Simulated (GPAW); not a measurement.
## Interlayer exchange in Fe2/W(n)/Fe2(110) against spacer thickness

How does the coupling of two Fe films through W change with the thickness of the spacer?

Method: PBE; plane waves with GPAW's PAW setups, scalar-relativistic, in GPAW 26.7.0.

### 1. The starting structure

The cell holds 5 atoms: 4 Fe and 1 W. Its edges and angles: a = 2.741 Å, b = 2.741 Å, c = 19.235 Å, α = 90.0°, β = 90.0°, γ = 109.5°. Model film: ideal sites on the in-plane mesh of the substrate or spacer, layer spacings from atomic volumes, unrelaxed, 12 Å of vacuum. Vacuum lies along c.

This is the thinnest of the films shown.

### 2. The first case, n = 1

This run shows input and output; the others differ in the layers and in the signs of the starting moments.

Contents of order1.py:

```python
import json
import numpy as np
from ase import Atoms
from ase.parallel import paropen, parprint
from gpaw import GPAW

atoms = Atoms(['Fe', 'Fe', 'W', 'Fe', 'Fe'],
    cell=[[1.5825, -2.237993, 0.0],
         [1.5825, 2.237993, 0.0],
         [0.0, 0.0, 19.235382]],
    scaled_positions=[[0.0, 0.0, 0.311925],
         [0.5, 0.5, 0.398531],
         [0.0, 0.0, 0.5],
         [0.5, 0.5, 0.601469],
         [0.0, 0.0, 0.688075]],
    pbc=True,
    magmoms=[2.6, 2.6, 0.0, 2.6, 2.6])
atoms.calc = GPAW(mode={'name': 'pw', 'ecut': 450},
    xc='PBE',
    kpts={'size': (20, 20, 1), 'gamma': True},
    occupations={'name': 'fermi-dirac', 'width': 0.05},
    convergence={'density': 1e-05, 'energy': 1e-05},
    maxiter=200,
    mixer={'name': 'pulay', 'beta': 0.03, 'nmaxold': 8, 'weight': 100},
    symmetry={'tolerance': 1e-4},
    txt='order1.txt')
e = atoms.get_potential_energy(force_consistent=True)
res = {'free_energy': e, 'energy_sigma0': atoms.get_potential_energy(), 'fermi_energy': atoms.calc.get_fermi_level()}
res['moments'] = atoms.get_magnetic_moments().tolist()
res['total'] = atoms.get_magnetic_moment()
parprint('site moments (muB):', np.round(res['moments'], 3))
parprint(f"total moment: {res['total']:.3f} muB")
parprint(f'free energy: {e:.6f} eV')
atoms.calc.write('order1.gpw')
with paropen('results.json', 'w') as f:
    json.dump(res, f)
```

On the command line:

```sh
> OMP_NUM_THREADS=1 mpirun -n 4 gpaw python order1.py > order1.log
```

Numbers of over 12 decimals in the logs are rounded to 6 here.

The log of the run:

```text
site moments (muB): [ 2.816  2.122 -0.162  2.122  2.816]
total moment: 9.890 muB
free energy: -44.708812 eV

--- order1.txt ---
Input parameters:
  mode=PW(ecut=450),
  convergence={'density': 1e-05, 'energy': 1e-05},
  kpts=MonkhorstPack(size=(20, 20, 1), gamma=True),
  maxiter=200,
  mixer=Pulay(name='pulay', nmaxold=8, beta=0.03, weight=100, sigma=0.015, g_ss=None),
  occupations=Occupations(name='fermi-dirac', width=0.05),
  symmetry=Symmetry(tolerance=0.0001),
  xc=XC(name='PBE')

Diagonalizing LCAO Hamiltonian
Converting LCAO to pw mode

       Fe

           Fe

       W

           Fe

       Fe

Atoms  # Å, Bohr magnetons
|   | symbol |        x |        y |         z |    initial magnetic moments |
|---|--------|----------|----------|-----------|-----------------------------|
| 0 |     Fe | 0.000000 | 0.000000 |  5.999997 | ( 0.0000,  0.0000,  2.6000) |
| 1 |     Fe | 1.582500 | 0.000000 |  7.665896 | ( 0.0000,  0.0000,  2.6000) |
| 2 |      W | 0.000000 | 0.000000 |  9.617691 | ( 0.0000,  0.0000,  0.0000) |
| 3 |     Fe | 1.582500 | 0.000000 | 11.569486 | ( 0.0000,  0.0000,  2.6000) |
| 4 |     Fe | 0.000000 | 0.000000 | 13.235385 | ( 0.0000,  0.0000,  2.6000) |

Number of symmetries: 8

BZ-sampling:
  Number of BZ points: 400
  Number of IBZ points: 111

  Monkhorst-Pack size: [20, 20, 1]
  Monkhorst-Pack shift: [0.025, 0.025, 0.0]

Plane wave coefficients: 2994
Cutoff: 450.000000 eV

Spin-components: 2 (collinear spins)
Bands:           38
Projectors:      30
Spin-degeneracy: 1
Datatype:        complex128

Parallelization:
  kpt:    4
  domain: 1
  band:   1

Density:
  Valence electrons: 46.0
  Components: 2
  Grid points: [14 14 96]
  Charge: 0.0  # |e|

Potential:
  Grid points: [14 14 96]

[... setups left out ...]
Reference energy: -577249.490055  # eV

convergence criteria:
- Maximum integral of absolute [dens]ity change: 1e-05 electrons / valence electron
- Maximum [total energy] change in last 3 cyles: 1e-05 eV / valence electron
- Maximum integral of absolute [eigenst]ate change: 4e-08 eV^2 / valence electron
maximum number of iterations: 200

SCF iterations
|iter     |      energy | eigst |  dens |  magmom |
|---------|-------------|-------|-------|---------|
|iter:   1|       0s |  -46.062121 | +0.27 |       | +10.4167|
|iter:   2|      10s |  -45.536359 | -1.52 | -0.84 | +10.3987|
|iter:   3|      19s |  -45.217472 | -2.30 | -0.94 | +10.3747|
|iter:   4|      28s |  -44.630676 | -1.65 | -0.98 | +10.3070|
|iter:   5|      37s |  -44.407423 | -1.53 | -1.07 | +10.2134|
|iter:   6|      46s |  -44.411089 | -2.55 | -1.22 | +10.2025|
|iter:   7|      55s |  -44.431307 | -2.96 | -1.24 | +10.1625|
|iter:   8|      64s |  -44.602808 | -1.89 | -1.29 |  +9.9886|
|iter:   9|      73s |  -44.607157 | -3.09 | -1.50 |  +9.9897|
|iter:  10|      82s |  -44.649952 | -2.34 | -1.51 |  +9.9212|
[... 24 iterations left out ...]
|iter:  35|     279s |  -44.690305c| -8.28c| -4.48 |  +9.8904|
|iter:  36|     283s |  -44.690305c| -8.72c| -4.48 |  +9.8903|
|iter:  37|     287s |  -44.690304c| -8.59c| -4.53 |  +9.8902|
|iter:  38|     291s |  -44.690304c| -8.41c| -4.60 |  +9.8901|
|iter:  39|     296s |  -44.690304c| -8.76c| -4.76 |  +9.8901|
|iter:  40|     300s |  -44.690304c| -8.79c| -4.82 |  +9.8901|
|iter:  41|     304s |  -44.690304c| -9.00c| -4.88 |  +9.8901|
|iter:  42|     308s |  -44.690304c| -9.09c| -4.93 |  +9.8902|
|iter:  43|     312s |  -44.690304c| -9.48c| -4.99 |  +9.8901|
|iter:  44|     316s |  -44.690304c| -8.56c| -5.02c|  +9.8901|

Converged in 44 steps
Energy contributions relative to reference atoms: (reference = -577249.490055)

Energy contributions:
  Kinetic:          40.784558
  Coulomb:         -36.670618
  Zero:              0.536933
  External:          0.000000
  Xc:              -49.322668
  Entropy:          -0.037017
  Spinorbit:         0.000000
  ----------------------------
  Free energy:     -44.708812
  Extrapolated:    -44.690304

dipole moment: (-27.193281, 0.000000, -0.000360)  # |e|*Ang

Total magnetic moment: (0.000000, 0.000000, 9.890065)

Local magnetic moments
|        x |        y |         z |
|----------|----------|-----------|
| 0.000000 | 0.000000 |  2.816307 |  # Fe   0
| 0.000000 | 0.000000 |  2.121774 |  # Fe   1
| 0.000000 | 0.000000 | -0.161985 |  # W    2
| 0.000000 | 0.000000 |  2.121774 |  # Fe   3
| 0.000000 | 0.000000 |  2.816307 |  # Fe   4

Fermi level: 3.000
Eigenvalues  # (at kpt = [-0.000, -0.000, 0.000])
| band index |      eig [eV] | occ [0-1] |      eig [eV] | occ [0-1] |
|------------|---------------|-----------|---------------|-----------|
|          0 |       -70.728 |     1.000 |       -70.800 |     1.000 |
|        ... |               |           |               |           |
|         16 |         0.700 |     1.000 |         2.792 |     0.984 |
|         17 |         0.951 |     1.000 |         2.865 |     0.937 |
|         18 |         1.070 |     1.000 |         3.148 |     0.050 |
|         19 |         1.100 |     1.000 |         3.350 |     0.001 |
[...]
|         29 |         2.527 |     1.000 |         4.537 |     0.000 |
|         30 |         3.961 |     0.000 |         4.729 |     0.000 |
|         31 |         4.910 |     0.000 |         5.545 |     0.000 |
|        ... |               |           |               |           |
|         37 |         9.557 |     0.000 |         9.830 |     0.000 |

No gap
No difference between direct/indirect transitions
```

It took 5.5 min on 4 MPI ranks of Arm Neoverse V1, shared host; peak memory 1.2 GiB.

Spin moment in the augmentation sphere by atom:

```tsv
atom	spin moment in the augmentation sphere (μB)
Fe1	2.82
Fe2	2.12
W3	-0.16
Fe4	2.12
Fe5	2.82
```

### 3. The series

Both alignments use one cell and one 20×20×1 mesh; energies are free energies at a smearing of 0.05 eV. With an energy per area of −J m1·m2 for the films' unit vectors, J = (E_opposed − E_parallel) / 2A; A = 7.083 Å², and 1 meV/Å² is 16.022 mJ/m².

```tsv
n	parallel (eV)	opposed (eV)	opposed less parallel (meV)	J (mJ/m²)	Fe moment at the interface, parallel (μB)	largest W moment, parallel (μB)
1	-44.7088	-44.6645	+44.35	+50.16	2.12	-0.16
2	-56.2956	-56.2986	-2.94	-3.33	2.11	-0.07
3	-67.8928	-67.8833	+9.55	+10.80	2.08	-0.10
5	-91.0626	-91.0650	-2.40	-2.71	2.08	-0.10
```

```
n = 3: J = +9.55 meV / (2 × 7.083 Å²) × 16.022 = +10.80 mJ/m²
```

### 4. Summary of results

```json
{"strongest coupling": "+50.16 mJ/m² at n = 1", "opposed alignment lower by over 1 meV at": "n = 2, 5", "changes of sign among values over 1 meV": "3"}
```

The films prefer opposed alignment at n = 2 and 5; the coupling is strongest at n = 1 and changes sign 3 times over the thicknesses shown. Differences under about 1 meV are not resolved: mesh and smearing were not tested, and they matter more as the spacer grows. Ideal, flat, unrelaxed interfaces usually couple far more strongly than grown samples. Spin–orbit coupling and non-collinear alignments are left out. The series lacks n = 4 (not run, not finished or withheld); trends and counts hold for the rows shown.

[Logs and program files are shortened in this print: banners, set-up blocks, solver, clock and traceback lines can be left out without a mark of their own.]

[Logs are printed without paths, hosts, clocks, repeated set-up lines and the standing remarks that a program may print on its own settings, such as how far it seeks lower states.]

[Hosts, paths, dates, database ids (printed as entryN), source tags and the programs' standing remarks are cut or masked in the printed files.]

[Where a cell is said to come from a database of computed structures, the database is the Materials Project.]
